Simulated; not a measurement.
Entries from a set of simulations; values are calculated unless marked as measured.

```
Simulated STM of Pt(110)-(1x2)-Br, longbridge site
1.0
     7.84000    0.00000    0.00000
     0.00000    2.77186    0.00000
     0.00000    0.00000   24.26829
Pt Br
10 1
Direct
  0.00000 0.00000 0.35025
  0.50000 0.00000 0.35025
  0.25000 0.50000 0.40736
  0.75000 0.50000 0.40736
  0.99210 0.00000 0.46450
  0.50790 0.00000 0.46450
  0.25000 0.50000 0.51811
  0.75000 0.50000 0.53177
  0.01323 0.00000 0.57750
  0.48677 0.00000 0.57750
  0.25000 0.00000 0.64761
# method: plane-wave DFT, PBEsol, built-in PAW; Tersoff-Hamann images (and 1 further level or step)
# program: unnamed code
# settings of one run: cutoff 420 eV, 8×22×1 k-mesh, Fermi-Dirac occupations, smearing width 0.05 eV, surface Pt(110)-(1x2)-Br, longbridge site, biases (-0.05, -0.4, -1.2, 0.05, 0.4, 1.2) V, heights (3, 5) Å, PAW set soft 2
# cost: 4 runs, 5.9 min in all on 4 threads of Intel Xeon Platinum 8488C (Sapphire Rapids), shared host (the runs of this entry)
# notes: This run has no spin polarisation although its electron count is odd. The program’s warnings: xc potential rough in thin density. Windows of 0.1 eV or less hold few states of the mesh, so their images are sensitive to sampling. The in-plane cell was held at the value typed in, not relaxed. Spin-orbit coupling is left out, which matters for the bands of elements this heavy.
# work function: 4.76 eV
# filled states, sample bias -0.05 V, setpoint the mean density at 3 Å: corrugation 1.1 Å, highest over Br
# filled states, sample bias -0.05 V, setpoint the mean density at 5 Å: corrugation 0.64 Å, highest over Br
# filled states, sample bias -0.4 V, setpoint the mean density at 3 Å: corrugation 1.4 Å, highest over Br
# filled states, sample bias -0.4 V, setpoint the mean density at 5 Å: corrugation 1.1 Å, highest over Br
# filled states, sample bias -1.2 V, setpoint the mean density at 3 Å: corrugation 1.4 Å, highest over Br
# filled states, sample bias -1.2 V, setpoint the mean density at 5 Å: corrugation 0.95 Å, highest over Br
# empty states, sample bias +0.05 V, setpoint the mean density at 3 Å: corrugation 1.6 Å, highest over Br
# empty states, sample bias +0.05 V, setpoint the mean density at 5 Å: corrugation 0.71 Å, highest over Br
# empty states, sample bias +0.4 V, setpoint the mean density at 3 Å: corrugation 1.5 Å, highest over Br
# empty states, sample bias +0.4 V, setpoint the mean density at 5 Å: corrugation 0.90 Å, highest over Br
# empty states, sample bias +1.2 V, setpoint the mean density at 3 Å: corrugation 1.8 Å, highest over Br
# empty states, sample bias +1.2 V, setpoint the mean density at 5 Å: corrugation 1.2 Å, highest over Br
```

[Logs are printed without paths, hosts, clocks, repeated set-up lines and the standing remarks that a program may print on its own settings, such as how far it seeks lower states.]

[Hosts, paths, dates, database ids (printed as entryN), source tags and the programs' standing remarks are cut or masked in the printed files.]
